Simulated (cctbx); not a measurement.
**Reading a Patterson map**

Space group I23 (no. 197), a = 10.1840 Å, b = 10.1840 Å, c = 10.1840 Å, α = 90.00°, β = 90.00°, γ = 90.00°, content Bi24 Fe2 O40.

The data are simulated with cctbx, not measured: Ag Kα, λ = 0.56087 Å, to d = 0.84 Å, 50 % of the full sphere, strongest reflection 70000 counts, noise from counting, a 3 % proportional error and a noise floor of 2 counts (s.d.); no absorption.

Patterson synthesis, origin scaled to 1000:

```text
Patterson group I m -3
      u       v       w   height  length (A)
  0.000   0.000   0.000   1000.0     0.00
  0.000   0.322   0.181    341.7     3.76
  0.000   0.000   0.359    287.0     3.65
  0.140   0.178   0.319    144.7     3.98
  0.000   0.362   0.359     66.4     5.19
  0.000   0.000   0.121     10.6     1.24
  0.000   0.069   0.098      8.5     1.23
  0.069   0.069   0.069      7.7     1.22
  0.054   0.145   0.238      5.7     2.89
  0.090   0.406   0.172      5.5     4.59
  0.000   0.269   0.080      5.5     2.86
  0.057   0.061   0.182      4.5     2.03
  0.034   0.073   0.451      4.4     4.67
  0.099   0.340   0.237      4.2     4.34
```

Q: Assign the vectors.

A peak at u stands for all pairs with xi − xj = u, with weight Σ ZiZj against Σ Z² = 169248 at the origin. Peak heights follow these weights only roughly, since form factors, motion and series ripples differ, all vectors within 0.55 Å of a peak are counted as merged into it though the farther ones add only part of their weight, and F(000) is left out, which lowers the whole map:

| u | v | w | shortest length (Å) | height | 1000 ΣZiZj/ΣZ² | pairs in the cell |
| --- | --- | --- | --- | --- | --- | --- |
| 0.000 | 0.322 | 0.181 | 3.76 | 342 | 377 | 8 × Bi–Bi, 4 × Bi–Fe |
| 0.000 | 0.000 | 0.359 | 3.66 | 287 | 326 | 8 × Bi–Bi |
| 0.140 | 0.178 | 0.319 | 3.98 | 145 | 171 | 4 × Bi–Bi, 2 × Bi–O |
| 0.000 | 0.362 | 0.359 | 5.19 | 66 | 84 | 2 × Bi–Bi, 6 × O–O |

The table stops at ten peaks or at a height of 45, below which ripples compete. In the model behind the data Bi, the heaviest element, has 1 independent site: (0.8192, 0.3225, 0.4928), up to an allowed shift of origin; the Bi–Bi vectors are differences of these positions and their symmetry mates. The whole model:

| atom | mult. | x | y | z | Ueq (Å²) |
| --- | --- | --- | --- | --- | --- |
| Bi1 | 24 | 0.8192 | 0.3225 | 0.4928 | 0.0129 |
| Fe1 | 2 | 0 | 0 | 0 | 0.0303 |
| O1 | 8 | 0.8841 | 0.1159 | 0.1159 | 0.0330 |
| O2 | 24 | 0.2443 | 0.8722 | 0.5100 | 0.0395 |
| O3 | 8 | 0.6907 | 0.3093 | 0.3093 | 0.0397 |

The model was made for the exercise: a known structure type with other elements put in, its volume estimated, not relaxed; displacement parameters are assumed.

Run time: 0.26 s on 1 thread of AMD EPYC 7B13 (Zen 3), shared host (cctbx, Patterson map, FeBi12O20).

[Logs are printed without paths, hosts, clocks, repeated set-up lines and the standing remarks that a program may print on its own settings, such as how far it seeks lower states.]
